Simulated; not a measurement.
# Angle-resolved view of WS2 on MoS2

Wanted: the spectral function of WS2 on MoS2 in each sheet's zone. Spin–orbit coupling is left out of the bands unless a step names it.

Calculated with an electronic-structure code; DFT, PBE, plane-wave PAW, default files, scalar-relativistic.

### Step 1. Set-up

The cell holds 6 atoms: 4 S, 1 W and 1 Mo. Its edges and angles: a = 3.159 Å, b = 3.159 Å, c = 23.362 Å, α = 90.0°, β = 90.0°, γ = 120.0°. It derives from WS2 and MoS2. How the cell was made: stack; lower: MoS2; upper: WS2; cells lower: 1; cells upper: 1; strain percent: 0.03. Regions: upper, 3 atoms (2 S and 1 W); lower, 3 atoms (2 S and 1 Mo). Vacuum lies along c.

### Step 2. Relaxation

Levels and vacuum steps follow bond lengths, so the atoms are relaxed first. A dipole correction cancels the field between unlike faces. A dispersion term is on, which sets the spacing of the sheets.

Input file input.yaml:

```yaml
crystal:
  lattice:
    - [3.159, 0.0, 0.0]
    - [-1.5795, 2.7357742506, 0.0]
    - [0.0, 0.0, 23.3615070246]
  atoms:
    - { symbol: S, position: [0.0, 0.0, 0.700361796] }
    - { symbol: W, position: [0.333333333, 0.666666666, 0.63255895] }
    - { symbol: S, position: [0.0, 0.0, 0.566365432] }
    - { symbol: S, position: [0.0, 0.0, 0.43152824] }
    - { symbol: Mo, position: [0.666666667, 0.333333333, 0.365451595] }
    - { symbol: S, position: [0.0, 0.0, 0.299638204] }
kpoints:
  mp_grid: { grid: [12, 12, 1] }
scf:
  occupations: { method: fermi_dirac, width: 0.02 }
  n_extra_bands: 8
hamiltonian:
  xc: pbe
  pseudopotentials: { kind: paw }
  dispersion: d3bj
output:
  forces: true
  write_potential: true
  volumetric_format: []
efield:
  axis: 3
  dipole_correction: true
relax:
  f_tol: 0.03
  max_steps: 45
```

Run with:

```
dft run input.yaml --threads 4 --pin off --max-ram 12288MiB --backend cpu --events-out ev --progress --plain --runs-dir out
```

Numbers of over 12 decimals in the logs are rounded to 6 here.

Log:

```text
scf.n_extra_bands = 8 over 26 filled bands (N_el = 52.0): the run solves 34 bands
Engine: dft, aarch64-unknown-linux-gnu
Pseudopotentials: kind: paw
Pseudopotential: S, paw, valence charge 6, recommended cutoff 420 eV (normal), S.paw
Pseudopotential: W, paw, valence charge 14, recommended cutoff 420 eV (normal), W.paw
Pseudopotential: Mo, paw, valence charge 14, recommended cutoff 420 eV (normal), Mo.paw
Functional definition: PBE
  parameter kappa = 0.804
  parameter beta = 0.066725
  exchange = pbe_x(kappa = kappa, mu = beta*pi^2/3)
  correlation = pbe_c(beta = beta)
Crystal: 6 atoms, lattice volume = 201.897 Å³
Basis set: ecut = 420 eV, 3883 PW (Γ), exchange–correlation on 48×48×320 points (8 copies of the dense FFT grid, shifted against one another)
Bands: 34, of which v1, the nominal top of the filled ones, is band 26 counted from 1 (25 counted from 0)
Symmetry: 6 space group operations
Space group: P3m1 (ITA 156), of the structure as read, at distance tolerance 5.9e-5 Å
k-points: 19 of 144 (time reversal used)
Non-local potential: S, projectors of the file, l = 0: 2, l = 1: 2, l = 2: 2
Non-local potential: W, projectors of the file, l = 0: 3, l = 1: 2, l = 2: 2, l = 3: 1
Non-local potential: Mo, projectors of the file, l = 0: 3, l = 1: 2, l = 2: 2, l = 3: 1
PAW form: soft (Blöchl's): semilocal exchange-correlation on the pseudo side does not see the compensation charge
PAW one-centre angular grid: S, 110 points (default); XC on 64 Gauss nodes
PAW one-centre angular grid: W, 590 points (default); XC on 64 Gauss nodes
PAW one-centre angular grid: Mo, 590 points (default); XC on 64 Gauss nodes
Initial density: superposition of atomic densities (neutral atoms: chi_scale 0, normalization atom), corrected by the library's trained network
Initial wavefunctions: pseudopotential atomic-orbital guess
Functional: x = pbe(κ = 0.804, μ = 0.219515), c = pbe(β = 0.066725)
SCF iter   1: F=—  HF=-18956.251688 eV  |F-HF|=—  |Δ(HF+E_count)|=         —  Δρ=4.16e-3  dr2=4.11e-2  ethr=1.77e-3  p=0.004 e·Å  D=3.94e-3 V/Å  ΔV_dip=-0.09 eV  dr2_dipole=3.43e-4  V_vac-E_F(+/−)=4.88/4.97 eV  ⟨swp⟩=11.1  Hψ=3764  notcnv=0
efield: sawtooth ramp at fractional position 0.9500 (placed from the atoms, in the widest stretch of the axis that holds none; the zero of the levels goes with the place), width 0.1000; the density the first Hamiltonian is built on has a dipole p = 0.004 e·Å; the dipole correction subtracts the counter field D = 3.94e-3 V/Å, which shifts the + side's vacuum level by -0.09 eV against the − side's; the planar-averaged density in the ramp window peaks in size at 7.3e-5 e/Å³
preconditioner: auto → none  [insulator: Δε(μ)=1.113 eV  Ē_g=8.516 eV  σ=0.020 eV  W_gap=1.00  n_scr=16 (ndim 8)  ℏωp=15.7 eV  f_vac=0.461  D(μ)=0.00/eV (n_scr^D=0)  ε∞_Penn≈4.4]
SCF iter   2: F=—  HF=-18956.284765 eV  |F-HF|=—  |Δ(HF+E_count)|=   3.31e-2  Δρ=4.60e-3  dr2=2.54e-1  ethr=7.90e-5  p=0.018 e·Å  D=1.63e-2 V/Å  ΔV_dip=-0.38 eV  dr2_dipole=1.71e-2  V_vac-E_F(+/−)=4.71/5.09 eV  ⟨swp⟩=4.7  Hψ=1769  notcnv=0  defer=39
SCF iter   3: F=—  HF=-18956.263420 eV  |F-HF|=—  |Δ(HF+E_count)|=   2.13e-2  Δρ=2.35e-3  dr2=7.01e-2  ethr=7.90e-5  p=-0.011 e·Å  D=-9.99e-3 V/Å  ΔV_dip=0.23 eV  dr2_dipole=1.04e-2  V_vac-E_F(+/−)=4.85/4.62 eV  ⟨swp⟩=3.9  Hψ=1245  notcnv=0  defer=39
SCF iter   4: F=—  HF=-18956.257994 eV  |F-HF|=—  |Δ(HF+E_count)|=   5.43e-3  Δρ=1.57e-3  dr2=5.40e-3  ethr=7.90e-5  p=0.006 e·Å  D=5.06e-3 V/Å  ΔV_dip=-0.12 eV  dr2_dipole=4.78e-4  V_vac-E_F(+/−)=4.77/4.88 eV  ⟨swp⟩=2.9  Hψ=989  notcnv=0  defer=40
SCF iter   5: F=—  HF=-18956.259704 eV  |F-HF|=—  |Δ(HF+E_count)|=   1.71e-3  Δρ=7.09e-4  dr2=2.08e-3  ethr=1.04e-5  p=0.000 e·Å  D=7.48e-5 V/Å  ΔV_dip=-0.00 eV  dr2_dipole=4.82e-4  V_vac-E_F(+/−)=4.81/4.81 eV  ⟨swp⟩=2.1  Hψ=1034  notcnv=0  defer=40
SCF iter   6: F=—  HF=-18956.259917 eV  |F-HF|=—  |Δ(HF+E_count)|=   2.13e-4  Δρ=3.62e-4  dr2=3.90e-4  ethr=3.99e-6  p=0.004 e·Å  D=3.66e-3 V/Å  ΔV_dip=-0.09 eV  dr2_dipole=9.96e-5  V_vac-E_F(+/−)=4.72/4.80 eV  ⟨swp⟩=2.1  Hψ=923  notcnv=0  defer=40
SCF iter   7: F=—  HF=-18956.259990 eV  |F-HF|=—  |Δ(HF+E_count)|=   7.31e-5  Δρ=1.75e-4  dr2=5.41e-5  ethr=7.50e-7  p=0.003 e·Å  D=3.00e-3 V/Å  ΔV_dip=-0.07 eV  dr2_dipole=1.02e-5  V_vac-E_F(+/−)=4.73/4.80 eV  ⟨swp⟩=2.0  Hψ=876  notcnv=0  defer=40
SCF iter   8: F=-18956.260021 eV  HF=-18956.260024 eV  |F-HF|=3.09e-6  |Δ(HF+E_count)|=   3.42e-5  Δρ=5.04e-5  dr2=6.47e-6  ethr=4.33e-8  p=0.003 e·Å  D=2.87e-3 V/Å  ΔV_dip=-0.07 eV  dr2_dipole=1.22e-6  V_vac-E_F(+/−)=4.73/4.80 eV  ⟨swp⟩=13.9  Hψ=6039  notcnv=0
SCF 1 converged in 8 iterations: F = -18956.260021 eV  dr2 = 6.47e-6
  Residual-converged pass: ⟨swp⟩=1.0  Hψ=722  notcnv=0  max |occ|·‖R‖ = 7.1e-9 eV (tolerance 1.0e-8 eV)  dr2=6.47e-6  dr2_onsite=5.53e-8  max |Δocc| = 1.2e-20
  greatest PAW one-centre occupation: 1.000 electrons in one spin orbital (limit 2), on the W atom at site 1 (counted from 0), in its partial waves of l = 0
relax step   1: F+E_penalty+E_count = -18956.26002106 eV  Δ(F+E_penalty+E_count) = +0.000e0 eV  max|allowed force component| = 6.185e-1 eV/Å  Δτ_max = 0.0000 Å  (8 SCF iters, dr2 threshold 2.25e-5 eV, accepted)
Initial density: handed on by an earlier stage of this run
Initial wavefunctions: those handed on with the density
iter 1 solved again at ethr=6.60e-4 eV; its pass at ethr=3.10e-3 eV (dr2=3.43e-1 eV) is discarded
SCF iter   1: F=—  HF=-18956.366072 eV  |F-HF|=—  |Δ(HF+E_count)|=         —  Δρ=1.47e-2  dr2=3.40e-1  ethr=6.60e-4  p=0.003 e·Å  D=2.87e-3 V/Å  ΔV_dip=-0.07 eV  dr2_dipole=1.22e-3  V_vac-E_F(+/−)=4.77/4.84 eV  ⟨swp⟩=1.0  Hψ=3207  notcnv=0  defer=7
efield: sawtooth ramp at fractional position 0.9500 (handed on by an earlier solve), width 0.1000; the density the first Hamiltonian is built on has a dipole p = 0.003 e·Å; the dipole correction subtracts the counter field D = 2.87e-3 V/Å, which shifts the + side's vacuum level by -0.07 eV against the − side's; the planar-averaged density in the ramp window peaks in size at 4.1e-6 e/Å³
preconditioner: auto → none  [insulator: Δε(μ)=1.400 eV  Ē_g=8.484 eV  σ=0.020 eV  W_gap=1.00  n_scr=16 (ndim 8)  ℏωp=15.7 eV  f_vac=0.455  D(μ)=0.00/eV (n_scr^D=0)  ε∞_Penn≈4.4]
SCF iter   2: F=—  HF=-18956.497529 eV  |F-HF|=—  |Δ(HF+E_count)|=   1.31e-1  Δρ=9.56e-3  dr2=1.90e0  ethr=6.55e-4  p=-0.023 e·Å  D=-2.05e-2 V/Å  ΔV_dip=0.48 eV  dr2_dipole=2.75e-2  V_vac-E_F(+/−)=5.93/5.45 eV  ⟨swp⟩=4.1  Hψ=1343  notcnv=0  defer=7  recentre
[...]
SCF iter   7: F=—  HF=-18956.316651 eV  |F-HF|=—  |Δ(HF+E_count)|=   5.20e-4  Δρ=3.69e-4  dr2=2.10e-4  ethr=9.14e-6  p=0.000 e·Å  D=4.01e-6 V/Å  ΔV_dip=-0.00 eV  dr2_dipole=3.54e-7  V_vac-E_F(+/−)=4.86/4.86 eV  ⟨swp⟩=2.5  Hψ=971  notcnv=0  defer=35
SCF iter   8: F=—  HF=-18956.316654 eV  |F-HF|=—  |Δ(HF+E_count)|=   3.06e-6  Δρ=1.95e-4  dr2=6.08e-5  ethr=4.04e-7  p=0.001 e·Å  D=5.73e-4 V/Å  ΔV_dip=-0.01 eV  dr2_dipole=7.91e-8  V_vac-E_F(+/−)=4.85/4.86 eV  ⟨swp⟩=2.3  Hψ=1013  notcnv=0  defer=32
SCF iter   9: F=—  HF=-18956.316656 eV  |F-HF|=—  |Δ(HF+E_count)|=   1.10e-6  Δρ=1.17e-4  dr2=4.48e-5  ethr=4.60e-8  p=0.001 e·Å  D=6.59e-4 V/Å  ΔV_dip=-0.02 eV  dr2_dipole=2.10e-10  V_vac-E_F(+/−)=4.85/4.86 eV  ⟨swp⟩=14.1  Hψ=6694  notcnv=0
SCF iter  10: F=-18956.316650 eV  HF=-18956.316650 eV  |F-HF|=3.12e-7  |Δ(HF+E_count)|=   5.39e-6  Δρ=4.10e-5  dr2=1.64e-6  ethr=4.60e-8  p=0.001 e·Å  D=7.07e-4 V/Å  ΔV_dip=-0.02 eV  dr2_dipole=1.84e-8  V_vac-E_F(+/−)=4.85/4.86 eV  ⟨swp⟩=11.8  Hψ=5874  notcnv=0
SCF 2 converged in 10 iterations: F = -18956.316650 eV  dr2 = 1.64e-6
relax step   2: F+E_penalty+E_count = -18956.31664986 eV  Δ(F+E_penalty+E_count) = -5.663e-2 eV  max|allowed force component| = 1.034e-1 eV/Å  Δτ_max = 0.1916 Å  (10 SCF iters, dr2 threshold 2.39e-5 eV, accepted)
SCF iter   1: F=—  HF=-18956.320061 eV  |F-HF|=—  |Δ(HF+E_count)|=         —  Δρ=2.85e-3  dr2=1.21e-2  ethr=2.35e-4  p=0.001 e·Å  D=7.07e-4 V/Å  ΔV_dip=-0.02 eV  dr2_dipole=3.53e-7  V_vac-E_F(+/−)=4.86/4.88 eV  ⟨swp⟩=4.4  Hψ=1605  notcnv=0  defer=32
efield: sawtooth ramp at fractional position 0.9500 (handed on by an earlier solve), width 0.1000; the density the first Hamiltonian is built on has a dipole p = 0.001 e·Å; the dipole correction subtracts the counter field D = 7.07e-4 V/Å, which shifts the + side's vacuum level by -0.02 eV against the − side's; the planar-averaged density in the ramp window peaks in size at 3.8e-6 e/Å³
preconditioner: auto → none  [insulator: Δε(μ)=1.387 eV  Ē_g=8.459 eV  σ=0.020 eV  W_gap=1.00  n_scr=16 (ndim 8)  ℏωp=15.7 eV  f_vac=0.452  D(μ)=0.00/eV (n_scr^D=0)  ε∞_Penn≈4.4]
SCF iter   2: F=—  HF=-18956.323427 eV  |F-HF|=—  |Δ(HF+E_count)|=   3.37e-3  Δρ=1.65e-3  dr2=6.28e-2  ethr=2.32e-5  p=0.000 e·Å  D=3.09e-4 V/Å  ΔV_dip=-0.01 eV  dr2_dipole=1.20e-6  V_vac-E_F(+/−)=5.01/5.02 eV  ⟨swp⟩=3.3  Hψ=1281  notcnv=0  defer=33
SCF iter   3: F=—  HF=-18956.323470 eV  |F-HF|=—  |Δ(HF+E_count)|=   4.31e-5  Δρ=2.06e-3  dr2=6.46e-2  ethr=2.32e-5  p=0.001 e·Å  D=5.82e-4 V/Å  ΔV_dip=-0.01 eV  dr2_dipole=5.08e-5  V_vac-E_F(+/−)=4.76/4.78 eV  ⟨swp⟩=4.7  Hψ=1550  notcnv=0  defer=33
SCF iter   4: F=—  HF=-18956.318752 eV  |F-HF|=—  |Δ(HF+E_count)|=   4.72e-3  Δρ=1.18e-3  dr2=1.11e-2  ethr=2.32e-5  p=0.003 e·Å  D=2.70e-3 V/Å  ΔV_dip=-0.06 eV  dr2_dipole=2.11e-4  V_vac-E_F(+/−)=4.79/4.86 eV  ⟨swp⟩=2.7  Hψ=915  notcnv=0  defer=33
SCF iter   5: F=—  HF=-18956.317837 eV  |F-HF|=—  |Δ(HF+E_count)|=   9.16e-4  Δρ=4.41e-4  dr2=8.76e-4  ethr=2.14e-5  p=-0.001 e·Å  D=-1.13e-3 V/Å  ΔV_dip=0.03 eV  dr2_dipole=2.58e-4  V_vac-E_F(+/−)=4.88/4.86 eV  ⟨swp⟩=2.3  Hψ=861  notcnv=0  defer=33
SCF iter   6: F=—  HF=-18956.317774 eV  |F-HF|=—  |Δ(HF+E_count)|=   6.31e-5  Δρ=1.97e-4  dr2=8.78e-5  ethr=1.68e-6  p=0.001 e·Å  D=1.31e-3 V/Å  ΔV_dip=-0.03 eV  dr2_dipole=1.93e-5  V_vac-E_F(+/−)=4.86/4.89 eV  ⟨swp⟩=2.0  Hψ=784  notcnv=0  defer=33
SCF iter   7: F=—  HF=-18956.317662 eV  |F-HF|=—  |Δ(HF+E_count)|=   1.12e-4  Δρ=7.76e-5  dr2=6.81e-6  ethr=1.69e-7  p=0.001 e·Å  D=8.15e-4 V/Å  ΔV_dip=-0.02 eV  dr2_dipole=1.03e-8  V_vac-E_F(+/−)=4.86/4.88 eV  ⟨swp⟩=2.1  Hψ=902  notcnv=0  defer=33
SCF iter   8: F=—  HF=-18956.317662 eV  |F-HF|=—  |Δ(HF+E_count)|=   4.17e-8  Δρ=2.66e-5  dr2=2.12e-6  ethr=1.31e-8  p=0.001 e·Å  D=8.95e-4 V/Å  ΔV_dip=-0.02 eV  dr2_dipole=1.85e-7  V_vac-E_F(+/−)=4.86/4.88 eV  ⟨swp⟩=2.2  Hψ=980  notcnv=0  defer=33
SCF iter   9: F=—  HF=-18956.317662 eV  |F-HF|=—  |Δ(HF+E_count)|=   2.53e-8  Δρ=1.93e-5  dr2=1.83e-6  ethr=4.08e-9  p=0.001 e·Å  D=8.51e-4 V/Å  ΔV_dip=-0.02 eV  dr2_dipole=7.25e-9  V_vac-E_F(+/−)=4.86/4.88 eV  ⟨swp⟩=2.0  Hψ=848  notcnv=0  defer=33
SCF iter  10: F=-18956.317662 eV  HF=-18956.317662 eV  |F-HF|=1.04e-8  |Δ(HF+E_count)|=   2.33e-7  Δρ=6.90e-6  dr2=4.52e-8  ethr=1.92e-10  p=0.001 e·Å  D=8.39e-4 V/Å  ΔV_dip=-0.02 eV  dr2_dipole=1.29e-12  V_vac-E_F(+/−)=4.86/4.88 eV  ⟨swp⟩=10.4  Hψ=5176  notcnv=0
SCF 3 converged in 10 iterations: F = -18956.317662 eV  dr2 = 4.52e-8
relax step   3: F+E_penalty+E_count = -18956.31766167 eV  Δ(F+E_penalty+E_count) = -1.012e-3 eV  max|allowed force component| = 2.422e-2 eV/Å  Δτ_max = 0.0358 Å  (10 SCF iters, accepted)
NSCF: frozen V_eff on 19 k-points
the band table was solved once a step of the walk had ended and its energy, with any forces and stress, was formed, with the checks that follow a solve (3504 applications of the Hamiltonian). They found nothing against the state; the energy, forces and stress were not computed again (output.eigenvalues in the input reference)
SCF converged after 10 iterations
Free energy (F): -18956.317662 eV
Harris-Foulkes:  -18956.317662 eV  (|F-HF|=1.04e-8)
Internal energy: -18956.317662 eV  (E = F + TS)
E sigma→0 (E₀):  -18956.317662 eV
Fermi energy:    3.843155 eV
Dipole field:    D = 0.000841 V/Å  (p = 0.000938 e·Å, saw-weighted, corrected)
Work function:   Φ+ = 4.8631 eV   Φ− = 4.8827 eV
Levels:          The Fermi level and band energies are counted from a zero that moves with the ramp; work functions are not
--- Per-component energies (eV) ---
  E_band       = -745.181808
  E_kinetic    = 1322.892897
  E_local      = -29243.403789  (includes V_loc(G=0)·N_el)
  E_nonlocal   = 256.516717
  E_hartree    = 14013.764022
  E_xc         = -840.841412
  E_vxc        = -820.235011  (∫ρ·V_xc dr)
  E_paw        = -14164.692924  (= ΣΔE_a)
  E_vpaw       = -288.471389  (= ΣTr[D̂ρ^β])
  E_aug_tail   = -0.000024  (compensation charges beyond the density's cutoff)
  E_efield     = 0.000000  (sawtooth field / dipole correction)
  E_vefield    = 0.000700  (∫n·V_field dr)
  E_ewald      = 9701.568569
  E_disp       = -2.121720  (pairwise vdW)
  E_smearing   = -0.000000  (= −TS)
  E_closure    = -0.000000  (closes the sum)
  Σ components = -18956.317662   (vs F -18956.317662, Δ=0.00e0)
--- Forces (eV/Å), atoms counted from 1 ---
  atom   1  S      0.00000000    -0.00000000    -0.01963128
  atom   2  W     -0.00000000     0.00000000     0.01250188
  atom   3  S      0.00000000    -0.00000000     0.00398990
  atom   4  S      0.00000000     0.00000000     0.02307270
  atom   5  Mo    -0.00000000     0.00000000     0.00435476
  atom   6  S      0.00000000     0.00000000    -0.02421054
  max |Σ_I F_I| component: 7.74e-5 eV/Å
--- Band table (eV; the first three rows and the last of 19) ---
  k-point 0: bands = [... 22 lower, 1.4487, 1.4487, 2.6228, 3.1533, 5.6189, 5.6189, 5.8593, 5.8593, ... 4 higher]
  k-point 1: bands = [... 22 lower, 1.4854, 1.7766, 2.5975, 3.0682, 5.4790, 5.5648, 5.7430, 5.8007, ... 4 higher]
  k-point 2: bands = [... 22 lower, 1.4393, 1.8476, 2.4216, 2.7292, 5.0669, 5.3576, 5.4693, 5.5381, ... 4 higher]
  k-point 18: bands = [... 22 lower, 0.4075, 0.8069, 2.7899, 3.0159, 4.5453, 4.9385, 5.8298, 6.2863, ... 4 higher]
--- Relaxed structure (3 steps of the walk, 3 accepted, 0 SCFs on fresh bases) ---
  F+E_penalty+E_count = -18956.31766167 eV   max|allowed force component| = 2.422e-2 eV/Å
  atoms:
    - { symbol: S, position: [-2.343269140005731e-18, -1.8503717059853016e-17, 0.708924] }
    - { symbol: W, position: [0.333333, 0.666667, 0.641414] }
    - { symbol: S, position: [-2.0927138217303736e-18, -1.8503717059853013e-17, 0.574012] }
    - { symbol: S, position: [2.0327477242065543e-18, -1.8503717059853016e-17, 0.424101] }
    - { symbol: Mo, position: [0.666667, 0.333333, 0.357206] }
    - { symbol: S, position: [2.5700363755881697e-18, -1.8503717059853016e-17, 0.290247] }
```

It took 11 s on 4 threads of Arm Neoverse V2, shared host; peak memory 0.54 GiB.

Step by step:

```tsv
step	energy less that of the first step (eV)	largest force component (eV/Å)
1	0.0000	0.6185
2	-0.0566	0.1034
3	-0.0576	0.0242
```

Forces are held to the 6 operations that the run works with; a distortion that breaks them can't arise in this run.

The atoms that moved most (Å):

```tsv
atom	dx	dy	dz	length
S6	0.000	0.000	-0.219	0.219
W2	0.000	0.000	0.207	0.207
S1	0.000	0.000	0.200	0.200
Mo5	0.000	0.000	-0.193	0.193
S3	0.000	0.000	0.179	0.179
S4	0.000	0.000	-0.174	0.174
```

Final coordinates:

```xyz
6
Lattice="3.1590 0.0000 0.0000 -1.5795 2.7358 0.0000 0.0000 0.0000 23.3615" Properties=species:S:1:pos:R:3
S     0.0000    0.0000   16.5615
W     0.0000    1.8238   14.9844
S     0.0000    0.0000   13.4098
S     0.0000    0.0000    9.9076
Mo    1.5795    0.9119    8.3449
S     0.0000    0.0000    6.7806
```

This step gave:

```yaml
free_energy: -18956.3177 eV
fermi_energy: 3.843 eV
symmetry_operations: 6
gap_on_the_k_mesh: 1.392 eV
ionisation_potential_upper_face: 5.553 eV
upper_vacuum_level_less_the_lowest_empty_level_kohn_sham_affinity: 4.161 eV
ionisation_potential_lower_face: 5.573 eV
```

The relaxation ends 9.6 meV an atom lower, with a largest force component of 0.024 eV/Å.

[end of part 1 of 3]

[Logs are printed without paths, hosts, clocks, repeated set-up lines and the standing remarks that a program may print on its own settings, such as how far it seeks lower states.]

[Hosts, paths, dates, database ids (printed as entryN), source tags and the programs' standing remarks are cut or masked in the printed files.]

[Maps of the electrostatic potential energy from the program leave out the sawtooth potential of an applied field or a dipole correction, so their vacuum need not be flat; work functions include it.]
